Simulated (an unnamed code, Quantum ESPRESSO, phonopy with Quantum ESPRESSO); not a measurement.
**CaOs (Pm-3m): frozen phonons in the unit cell**

Wanted: relaxed cell and Γ modes of CaOs (Pm-3m), from more than one program.

Main program and level: unnamed code; DFT LDA, scalar-relativistic, plane waves, PAW (first level).

The structure was built from a prototype and need not be the compound's stable phase.

### Step 1. Starting point

Symmetry: Pm-3m, No. 221, cubic system. The conventional cell has a = 3.763 Å, b = 3.763 Å, c = 3.763 Å, α = 90.00°, β = 90.00°, γ = 90.00°. Ca has 8 Os at 3.26 Å nearest. Os has 8 Ca at 3.26 Å nearest. Farther neighbours are not listed.

### Step 2. A probe with smearing

A cheap run with smearing and empty bands tells whether the crystal has a gap, which sets the smearing width and the k meshes later on.

input.yaml

```yaml
crystal:
  lattice:
    - [3.76324207, 0.0, 0.0]
    - [0.0, 3.76324207, 0.0]
    - [0.0, 0.0, 3.76324207]
  atoms:
    - { symbol: Ca, position: [0.0, 0.0, 0.0] }
    - { symbol: Os, position: [0.5, 0.5, 0.5] }
kpoints:
  mp_grid: { grid: [6, 6, 6] }
hamiltonian:
  xc: lda
scf:
  occupations: { method: gaussian, width: 0.1 }
output:
  forces: true
  stress: true
  eigenvalues: true
```

The run is started by

```
> dft run input.yaml --threads 2 --pin off --max-ram 5120MiB --backend cpu --events-out ev --progress --plain --runs-dir out
```

Numbers of over 12 decimals in the logs are rounded to 6 here.

The program printed:

```text
Engine: dft, aarch64-unknown-linux-gnu
Pseudopotentials: kind: paw
Pseudopotential: Ca, paw, valence charge 10, recommended cutoff 420 eV (normal), Ca.paw
Pseudopotential: Os, paw, valence charge 16, recommended cutoff 420 eV (normal), Os.paw
Functional definition: SPW92
  exchange = slater_x
  correlation = pw_c
Crystal: 2 atoms, lattice volume = 53.295 Å³
Basis set: ecut = 420 eV, 1021 PW (Γ)
Bands: 17, of which v1, the nominal top of the filled ones, is band 13 counted from 1 (12 counted from 0)
Symmetry: 48 space group operations
Space group: Pm-3m (ITA 221), of the structure as read, at distance tolerance 3.8e-5 Å
k-points: 20 of 216
Non-local potential: Ca, projectors of the file, l = 0: 3, l = 1: 2, l = 2: 2
Non-local potential: Os, projectors of the file, l = 0: 3, l = 1: 2, l = 2: 2, l = 3: 1
PAW form: soft (Blöchl's): semilocal exchange-correlation on the pseudo side does not see the compensation charge
[...]
E_ewald      = -2423.441455
  E_core_change = 0.645900  (= ΣΔE_core)
  E_smearing   = -0.028402  (= −TS)
  E_closure    = 0.000000  (closes the sum)
  Σ components = -12887.875069   (vs F -12887.875069, Δ=0.00e0)
--- Forces (eV/Å), atoms counted from 1 ---
  atom   1  Ca     0.00000000     0.00000000    -0.00000000
  atom   2  Os     0.00000000    -0.00000000    -0.00000000
  max |Σ_I F_I| component: 3.73e-29 eV/Å
--- Stress (GPa, compression-positive) ---
      -17.883569      -0.000000       0.000000
       -0.000000     -17.883569       0.000000
        0.000000       0.000000     -17.883569
  P = ⅓ Tr σ = -17.8836 GPa (-178.836 kbar)
--- Band table (eV; the first three rows and the last of 20) ---
  k-point 0: bands = [... 9 lower, 7.2525, 7.2525, 8.9421, 8.9421, 8.9421, 13.0421, 13.0421, 15.0296]
  k-point 1: bands = [... 9 lower, 7.3642, 7.4299, 8.8456, 8.8456, 8.9919, 12.6905, 12.7851, 13.9724]
  k-point 2: bands = [... 9 lower, 7.6165, 7.7938, 8.6633, 8.6633, 9.0964, 10.9620, 12.2535, 13.1432]
  k-point 19: bands = [... 9 lower, 7.7501, 7.7501, 9.7139, 9.7139, 10.1494, 10.1494, 10.1494, 11.3717]
[key lines of the parts left out:]
SCF converged after 7 iterations
Free energy (F): -12887.875069 eV
Fermi energy:    8.728420 eV
```

Wall time 0.82 s (2 threads of Arm Neoverse V1, shared host); peak memory 0.33 GiB; 1.4 s of CPU time.

Numbers from this step:

```
pressure          : -17.88 GPa
volume per atom   : 26.65 Å³
gap on the k-mesh : 0 eV
```

No gap opens on this mesh, so smearing is kept; the start stands at -18 GPa.

### Step 3. Rough relaxation

The start is far from rest, so a first relaxation with loose thresholds takes it most of the way.

Edit input.yaml of step 2 so:

```diff
@@ -18 +18,6 @@
   eigenvalues: true
+relax:
+  adjacent_minimum: "off"
+  f_tol: 0.05
+  max_steps: 80
+  cell: { stress_tol: 0.5 }
```

The program printed:

```text
[...]
Crystal: 2 atoms, lattice volume = 53.295 Å³
Basis set: ecut = 420 eV, 1021 PW (Γ)
Bands: 17, of which v1, the nominal top of the filled ones, is band 13 counted from 1 (12 counted from 0)
Symmetry: 48 space group operations
[...]
k-points: 20 of 216
[...]
SCF iter   1: F=—  HF=-12887.885741 eV  |F-HF|=—  |Δ(HF+E_count)|=         —  Δρ=9.09e-3  dr2=8.05e-2  ethr=1.77e-3  ⟨swp⟩=6.0  Hψ=1774  notcnv=0
[...]
SCF iter   7: F=-12887.875069 eV  HF=-12887.875069 eV  |F-HF|=3.57e-8  |Δ(HF+E_count)|=   1.46e-7  Δρ=8.26e-6  dr2=4.44e-8  ethr=3.85e-10  ⟨swp⟩=5.8  Hψ=1459  notcnv=0
SCF 1 converged in 7 iterations: F = -12887.875069 eV  dr2 = 4.44e-8
[...]
--- Stress (GPa, compression-positive) ---
        0.046693       0.000000       0.000000
        0.000000       0.046693      -0.000000
        0.000000      -0.000000       0.046693
  P = ⅓ Tr σ = 0.0467 GPa (0.467 kbar)
--- Band table (eV; the first three rows and the last of 20) ---
  k-point 0: bands = [... 9 lower, 11.5077, 11.5077, 14.5790, 14.5790, 14.5790, 19.7735, 19.7735, 22.6563]
  k-point 1: bands = [... 9 lower, 11.6959, 11.8894, 14.4523, 14.4523, 14.6775, 19.2091, 19.7081, 21.0566]
  k-point 2: bands = [... 9 lower, 12.1407, 12.8136, 14.2232, 14.2232, 14.8903, 18.1015, 18.1127, 19.6780]
  k-point 19: bands = [... 9 lower, 13.0220, 13.0220, 15.6044, 15.6044, 15.6044, 16.0386, 16.0386, 19.5291]
--- Relaxed structure (5 steps of the walk, 5 accepted, 1 SCFs on fresh bases) ---
  F+E_penalty+E_count = -12889.18612887 eV   max|allowed force component| = 1.459e-29 eV/Å   (the final SCF, on the basis selected at the relaxed cell)
  cell:  # Å, volume = 36.5215 Å³
    - [3.317794, 0, 0]
    - [0, 3.317794, 0.0]
    - [0, 0, 3.317794]
  atoms:
    - { symbol: Ca, position: [0, 0, 0] }
    - { symbol: Os, position: [0.500000, 0.500000, 0.500000] }
[key lines of the parts left out:]
SCF converged after 6 iterations
Free energy (F): -12889.186129 eV
Fermi energy:    14.261302 eV
```

It took 4.2 s on 2 threads; peak memory 0.34 GiB; 7.8 s of CPU time.

Step by step:

```
step  energy less that of the first step (eV)  largest force component (eV/Å)  pressure (GPa)  volume (Å³)
   1                                   0.0000                          0.0000          -17.88        53.29
   2                                  -0.7783                          0.0000          -15.00        45.87
   3                                  -1.2562                          0.0000           -6.41        39.18
   4                                  -1.2986                          0.0000            3.80        35.34
   5                                  -1.3124                          0.0000            0.05        36.52
  6*                                  -1.3111                          0.0000            0.05        36.52
```

Relaxation steps marked * repeat the geometry before them on a plane-wave basis chosen anew for their cell, so energy and pressure can jump there.

The run keeps the 48 symmetry operations that it works with, so distortions that break them were not tested.

```
conventional cell, symmetrised  before  after   change
                         a (Å)   3.763  3.318  -11.8 %
                         b (Å)   3.763  3.318  -11.8 %
                         c (Å)   3.763  3.318  -11.8 %
              volume (Å³/atom)   26.65  18.26  -31.5 %
```

The relaxed structure:

```cif
data_structure
_symmetry_space_group_name_H-M 'P 1'
_symmetry_Int_Tables_number 1
_cell_length_a 3.3178
_cell_length_b 3.3178
_cell_length_c 3.3178
_cell_angle_alpha 90.000
_cell_angle_beta 90.000
_cell_angle_gamma 90.000
_cell_volume 36.52
loop_
_atom_site_label
_atom_site_type_symbol
_atom_site_fract_x
_atom_site_fract_y
_atom_site_fract_z
_atom_site_occupancy
Ca1 Ca 0.00000 0.00000 0.00000 1
Os2 Os 0.50000 0.50000 0.50000 1
```

Worked out from the results:

- pressure: 0.04669 GPa
- volume per atom: 18.26 Å³

### Step 4. Relaxation

Harmonic phonons need atoms free of forces, and the cell at zero pressure is wanted, so the reference level first brings cell and atoms to rest.

input.yaml, the sections that differ from step 3:

```yaml
crystal:
  lattice:
    - [3.3177937363, 0.0, 0.0]
    - [0.0, 3.3177937363, 0.0]
    - [0.0, 0.0, 3.3177937363]
  atoms:
    - { symbol: Ca, position: [0.0, 0.0, 0.0] }
    - { symbol: Os, position: [0.5, 0.5, 0.5] }
kpoints:
  mp_grid: { grid: [10, 10, 10] }
relax:
  adjacent_minimum: "off"
  f_tol: 0.005
  max_steps: 80
  cell: { stress_tol: 0.05 }
# hamiltonian, scf, output: as in step 3
```

The program printed:

```text
[...]
Crystal: 2 atoms, lattice volume = 36.521 Å³
Basis set: ecut = 420 eV, 739 PW (Γ)
Bands: 17, of which v1, the nominal top of the filled ones, is band 13 counted from 1 (12 counted from 0)
Symmetry: 48 space group operations
[...]
k-points: 56 of 1000
[...]
SCF iter   1: F=—  HF=-12889.172121 eV  |F-HF|=—  |Δ(HF+E_count)|=         —  Δρ=1.39e-2  dr2=3.86e-2  ethr=1.77e-3  ⟨swp⟩=6.2  Hψ=5113  notcnv=0
[...]
SCF iter   8: F=-12889.164481 eV  HF=-12889.164481 eV  |F-HF|=3.93e-9  |Δ(HF+E_count)|=   4.94e-8  Δρ=2.47e-6  dr2=4.37e-9  ethr=3.85e-10  ⟨swp⟩=4.5  Hψ=2998  notcnv=0
SCF 1 converged in 8 iterations: F = -12889.164481 eV  dr2 = 4.37e-9
[...]
relax step   1: F+E_penalty+E_count = -12889.16448088 eV  Δ(F+E_penalty+E_count) = +0.000e0 eV  max|allowed force component| = 1.922e-28 eV/Å  Δτ_max = 0.0000 Å  P = -0.628 GPa  Ω = 36.521 Å³  (8 SCF iters, dr2 threshold 1.00e-7 eV, accepted)
[...]
relax step   2: F+E_penalty+E_count = -12889.16430004 eV  Δ(F+E_penalty+E_count) = +1.808e-4 eV  max|allowed force component| = 4.207e-30 eV/Å  Δτ_max = 0.0000 Å  P = +0.796 GPa  Ω = 36.029 Å³  energy of the carried Pulay correction = +5.098e-5 eV  (6 SCF iters, dr2 threshold 2.00e-7 eV, rejected (line search))
[...]
relax step   4: F+E_penalty+E_count = -12889.16491951 eV  Δ(F+E_penalty+E_count) = +2.008e-5 eV  max|allowed force component| = 2.564e-30 eV/Å  Δτ_max = 0.0000 Å  P = -0.007 GPa  Ω = 36.303 Å³  stress off target by 7.24e-3 GPa  SCF on the basis re-selected at this cell (its energy is not comparable with the rows above)  (8 SCF iters)
[...]
SCF converged after 8 iterations
Free energy (F): -12889.164920 eV
[...]
Internal energy: -12889.148918 eV  (E = F + TS)
E sigma→0 (E₀):  -12889.156919 eV
Entropy (-TS):   -0.016001 eV (-8.001 meV/atom)
Fermi energy:    14.718650 eV
[...]
--- Stress (GPa, compression-positive) ---
       -0.007241      -0.000000      -0.000000
       -0.000000      -0.007241       0.000000
       -0.000000       0.000000      -0.007241
  P = ⅓ Tr σ = -0.0072 GPa (-0.072 kbar)
--- Band table (eV; the first three rows and the last of 56) ---
  k-point 0: bands = [... 9 lower, 11.6109, 11.6109, 14.8018, 14.8018, 14.8018, 19.9157, 19.9157, 22.8222]
  k-point 1: bands = [... 9 lower, 11.6818, 11.7555, 14.7517, 14.7517, 14.8401, 19.6935, 19.9340, 21.9481]
  k-point 2: bands = [... 9 lower, 11.8804, 12.1547, 14.6266, 14.6266, 14.9439, 19.1241, 19.7251, 20.8661]
  k-point 55: bands = [... 9 lower, 13.2158, 13.2158, 15.7099, 15.7099, 15.7099, 16.2274, 16.2274, 19.7298]
--- Relaxed structure (3 steps of the walk, 2 accepted, 1 SCFs on fresh bases) ---
[...]
cell:  # Å, volume = 36.3027 Å³
    - [3.311156, 0, 0.0]
    - [0, 3.311156, 0.0]
    - [0, 0.0, 3.311156]
  atoms:
    - { symbol: Ca, position: [0, 0, 0.0] }
    - { symbol: Os, position: [0.5, 0.5, 0.5] }
```

Run time: 5 s. Hardware: 2 threads; peak memory 0.37 GiB.

Step by step:

```
step  energy less that of the first step (eV)  largest force component (eV/Å)  pressure (GPa)  volume (Å³)
   1                                   0.0000                          0.0000           -0.63        36.52
   2                                   0.0002                          0.0000            0.80        36.03
   3                                  -0.0005                          0.0000           -0.01        36.30
  4*                                  -0.0004                          0.0000           -0.01        36.30
```

Relaxation steps marked * repeat the geometry before them on a plane-wave basis chosen anew for their cell, so energy and pressure can jump there. Relaxation step 2 was tried and not accepted.

The run keeps the 48 symmetry operations that it works with, so distortions that break them were not tested.

```
conventional cell, symmetrised  before  after  change
                         a (Å)   3.318  3.311  -0.2 %
                         b (Å)   3.318  3.311  -0.2 %
                         c (Å)   3.318  3.311  -0.2 %
              volume (Å³/atom)   18.26  18.15  -0.6 %
```

Final coordinates:

```
Ca Os
1.0
     3.31116    0.00000    0.00000
     0.00000    3.31116    0.00000
     0.00000    0.00000    3.31116
Ca Os
1 1
Direct
  0.00000 0.00000 0.00000
  0.50000 0.50000 0.50000
```

Worked out from the results:

```
pressure        : -0.007241 GPa
volume per atom : 18.15 Å³
```

### Step 5. Tight relaxation

Linear response wants forces and stress near zero, so the relaxation is tightened. Mesh or smearing change with it, which can move the cell a little.

input.yaml

```yaml
crystal:
  lattice:
    - [3.3111556523, 0.0, 0.0]
    - [0.0, 3.3111556523, 0.0]
    - [0.0, 0.0, 3.3111556523]
  atoms:
    - { symbol: Ca, position: [0.0, 0.0, 0.0] }
    - { symbol: Os, position: [0.5, 0.5, 0.5] }
kpoints:
  mp_grid: { grid: [12, 12, 12] }
hamiltonian:
  xc: lda
scf:
  occupations: { method: methfessel_paxton, width: 0.15 }
output:
  forces: true
  stress: true
  eigenvalues: true
relax:
  adjacent_minimum: "off"
  f_tol: 0.001
  max_steps: 60
  cell: { stress_tol: 0.01 }
```

The program printed:

```text
[...]
Crystal: 2 atoms, lattice volume = 36.303 Å³
Basis set: ecut = 420 eV, 739 PW (Γ)
Bands: 17, of which v1, the nominal top of the filled ones, is band 13 counted from 1 (12 counted from 0)
Symmetry: 48 space group operations
[...]
k-points: 84 of 1728
[...]
SCF iter   1: F=—  HF=-12889.201888 eV  |F-HF|=—  |Δ(HF+E_count)|=         —  Δρ=9.31e-3  dr2=2.44e-2  ethr=1.77e-3  ⟨swp⟩=6.0  Hψ=7599  notcnv=0
[...]
SCF iter   8: F=-12889.197849 eV  HF=-12889.197849 eV  |F-HF|=4.82e-9  |Δ(HF+E_count)|=   3.10e-8  S|Δr|=    0.00e0  Δρ=2.81e-6  dr2=5.47e-9  ethr=3.85e-10  ⟨swp⟩=4.5  Hψ=4499  notcnv=0
SCF 1 converged in 8 iterations: F = -12889.197849 eV  dr2 = 5.47e-9
[...]
relax step   1: F+E_penalty+E_count = -12889.19784925 eV  Δ(F+E_penalty+E_count) = +0.000e0 eV  max|allowed force component| = 3.221e-30 eV/Å  Δτ_max = 0.0000 Å  P = +0.056 GPa  Ω = 36.303 Å³  (8 SCF iters, dr2 threshold 1.00e-7 eV, accepted)
[...]
relax step   2: F+E_penalty+E_count = -12889.19784241 eV  Δ(F+E_penalty+E_count) = +6.844e-6 eV  max|allowed force component| = 1.722e-29 eV/Å  Δτ_max = 0.0000 Å  P = -0.073 GPa  Ω = 36.346 Å³  energy of the carried Pulay correction = -4.468e-6 eV  (4 SCF iters, dr2 threshold 7.84e-9 eV, rejected (line search))
[...]
relax step   4: F+E_penalty+E_count = -12889.19785551 eV  Δ(F+E_penalty+E_count) = -4.888e-6 eV  max|allowed force component| = 1.470e-28 eV/Å  Δτ_max = 0.0000 Å  P = -0.000 GPa  Ω = 36.322 Å³  stress off target by 4.08e-4 GPa  SCF on the basis re-selected at this cell (its energy is not comparable with the rows above)  (5 SCF iters)
basis re-selected at this cell: Δ(F+E_penalty+E_count) = -4.888e-6 eV, ΔP = -0.000 GPa vs the last step (what re-selecting the basis moved, of the pressure what is left beyond the Pulay correction that the steps carried, after the strain that the cell walked since its last selection, with what the two solves' SCF thresholds leave and, on support functions, any second-order correction that the steps lacked; it is no m [...]
SCF converged after 5 iterations
Stability not checked: this state was not tested for a lower state beside it, because cold or Methfessel-Paxton smearing, or corrected tetrahedra, fill the levels in a way that the test cannot read (fill_not_monotonic; see scf.lower_state_search)
Free energy (F): -12889.197856 eV
[...]
Internal energy: -12889.199437 eV  (E = F + TS)
E sigma→0 (E₀):  -12889.198251 eV
Entropy (-TS):   0.001582 eV (0.791 meV/atom)
Fermi energy:    14.643862 eV
[...]
--- Stress (GPa, compression-positive) ---
       -0.000408       0.000000       0.000000
        0.000000      -0.000408       0.000000
        0.000000       0.000000      -0.000408
  P = ⅓ Tr σ = -0.0004 GPa (-0.004 kbar)
--- Band table (eV; the first three rows and the last of 84) ---
  k-point 0: bands = [... 9 lower, 11.6116, 11.6116, 14.7846, 14.7846, 14.7846, 19.8972, 19.8972, 22.7945]
  k-point 1: bands = [... 9 lower, 11.6611, 11.7125, 14.7494, 14.7494, 14.8114, 19.7412, 19.9141, 22.1158]
  k-point 2: bands = [... 9 lower, 11.8031, 11.9980, 14.6565, 14.6565, 14.8864, 19.3221, 19.8441, 21.1834]
  k-point 83: bands = [... 9 lower, 13.2008, 13.2008, 15.6991, 15.6991, 15.6991, 16.2259, 16.2259, 19.7174]
--- Relaxed structure (3 steps of the walk, 2 accepted, 1 SCFs on fresh bases) ---
[...]
cell:  # Å, volume = 36.3217 Å³
    - [3.311733, 0.0, 0.0]
    - [0.0, 3.311733, 0.0]
    - [0.0, 0.0, 3.311733]
  atoms:
    - { symbol: Ca, position: [0, 0, 0.0] }
    - { symbol: Os, position: [0.500000, 0.500000, 0.500000] }
```

Run time: 6.7 s. Hardware: 2 threads; peak memory 0.39 GiB; 13 s of CPU time.

Little changed from the start: no atom moved by 0.005 Å and no cell edge by 0.1 %.

Numbers from this step:

- pressure: -4.08e-4 GPa
- volume per atom: 18.16 Å³

The pressure is down to 4.1e-4 GPa, small enough for phonons.

### Step 6. Linear response in the unnamed code

Linear response needs no supercell and no finite shift, so it serves as the reference.

input.yaml

```yaml
crystal:
  lattice:
    - [3.3117325341, 0.0, 0.0]
    - [0.0, 3.3117325341, 0.0]
    - [0.0, 0.0, 3.3117325341]
  atoms:
    - { symbol: Ca, position: [0.0, 0.0, 0.0] }
    - { symbol: Os, position: [0.5, 0.5, 0.5] }
kpoints:
  mp_grid: { grid: [12, 12, 12] }
hamiltonian:
  xc: lda
scf:
  occupations: { method: fermi_dirac, width: 0.1 }
output:
  eigenvalues: true
phonons:
  method: dfpt
```

The program printed:

```text
[...]
Crystal: 2 atoms, lattice volume = 36.322 Å³
Basis set: ecut = 420 eV, 739 PW (Γ), exchange–correlation on 48×48×48 points (8 copies of the dense FFT grid, shifted against one another)
Bands: 17, of which v1, the nominal top of the filled ones, is band 13 counted from 1 (12 counted from 0)
Symmetry: 48 space group operations
k-points: 196 of 1728 (irreducible under 8 space group operations, time reversal used)
[...]
SCF iter   1: F=—  HF=-12889.238079 eV  |F-HF|=—  |Δ(HF+E_count)|=         —  Δρ=9.16e-3  dr2=2.30e-2  ethr=1.77e-3  ⟨swp⟩=6.3  Hψ=17922  notcnv=0
[...]
SCF iter  10: F=-12889.234376 eV  HF=-12889.234376 eV  |F-HF|=5.46e-12  |Δ(HF+E_count)|=  1.82e-12  Δρ=1.97e-8  dr2=1.38e-13  ethr=1.00e-12  ⟨swp⟩=5.0  Hψ=12477  notcnv=0
SCF 1 converged in 10 iterations: F = -12889.234376 eV  dr2 = 1.38e-13
[...]
DFPT response loops at Γ: preconditioner auto → Kerker (q_TF=auto, 2.580 Å⁻¹) (partly filled bands, converged f_vac=0.000); β = 1.00, the filter's whole step (`scf.mixing.beta` (0.50) is not read by the response loops under this deck's `scf.mixing.preconditioner`; to damp them name `kerker` or `kerker_dos`, under which they read `scf.mixing.beta`, and type it under 1.00, their step now; both keys bind the ground state too); Broyden in place of MSR1
SCF converged after 10 iterations
Free energy (F): -12889.234376 eV
[...]
Internal energy: -12889.155727 eV  (E = F + TS)
E sigma→0 (E₀):  -12889.195052 eV
Entropy (-TS):   -0.078650 eV (-39.325 meV/atom)
Fermi energy:    14.652844 eV
[...]
--- Band table (eV; the first three rows and the last of 196) ---
  k-point 0: bands = [... 9 lower, 11.6087, 11.6087, 14.7785, 14.7785, 14.7785, 19.8970, 19.8970, 22.7950]
  k-point 1: bands = [... 9 lower, 11.6582, 11.7096, 14.7433, 14.7433, 14.8052, 19.7411, 19.9139, 22.1161]
  k-point 2: bands = [... 9 lower, 11.8001, 11.9952, 14.6504, 14.6504, 14.8801, 19.3223, 19.8434, 21.1837]
  k-point 195: bands = [... 9 lower, 13.1960, 13.1960, 15.6991, 15.6991, 15.6991, 16.2202, 16.2202, 19.7144]
--- Phonons (Γ-DFPT): 2 representative perturbations + reference, on 196 of 1728 k-points (Σ response iterations 6) ---
  k mesh reduced under 8 symmetry operations, with k and −k counted as one. Each operation leaves every solved perturbation unchanged. A smaller set is not used because it would not reduce the number of displacements times k-points to solve
  ASR residual: 4.231e-5 → 0.000e0 eV/Å²; symmetrization residual: 1.215e-5 eV/Å²
  ASR residual per site (eV/Å²): 1.93e-5 4.23e-5
  Γ frequencies (cm⁻¹): 0.00 0.00 0.00 237.38 237.38 237.38
  non-analytic LO–TO correction: not included (Born effective charges unavailable; polar crystals: no LO–TO splitting at Γ)
```

Run time: 16 s. Hardware: 2 threads; peak memory 0.64 GiB.

Worked out from the results:

| Item | Value |
| --- | --- |
| sum-rule residual before enforcement | 4.23e-5 eV/Å² |
| highest optical zone-centre mode (no LO-TO term) | 237.4 cm⁻¹ |
| lowest optical zone-centre mode | 237.4 cm⁻¹ |

No LO-TO term; unit eigenvectors of the mass-weighted matrix. Modes at Γ, with each element's share of the kinetic energy:

```
mode  frequency (cm⁻¹)  symmetry  Ca %  Os %
   1               0.0       T1u    17    83
   2               0.0       T1u    17    83
   3               0.0       T1u    17    83
   4             237.4       T1u    83    17
   5             237.4       T1u    83    17
   6             237.4       T1u    83    17
```

Displacements in mode 4 (237.4 cm⁻¹), the largest set to 1:
```
Ca1  1.00  0.00  0.00
Os2 -0.21  0.00  0.00
```

The lowest optical mode at Γ lies at 237 cm⁻¹.

(Continued in part 2 of 2.)

[Host names and launcher messages were left out of these logs when they were recorded.]

[Logs are printed without paths, hosts, clocks, repeated set-up lines and the standing remarks that a program may print on its own settings, such as how far it seeks lower states.]

[Hosts, paths, dates, database ids (printed as entryN), source tags and the programs' standing remarks are cut or masked in the printed files.]

[This study's Quantum ESPRESSO runs used version 7.5.]
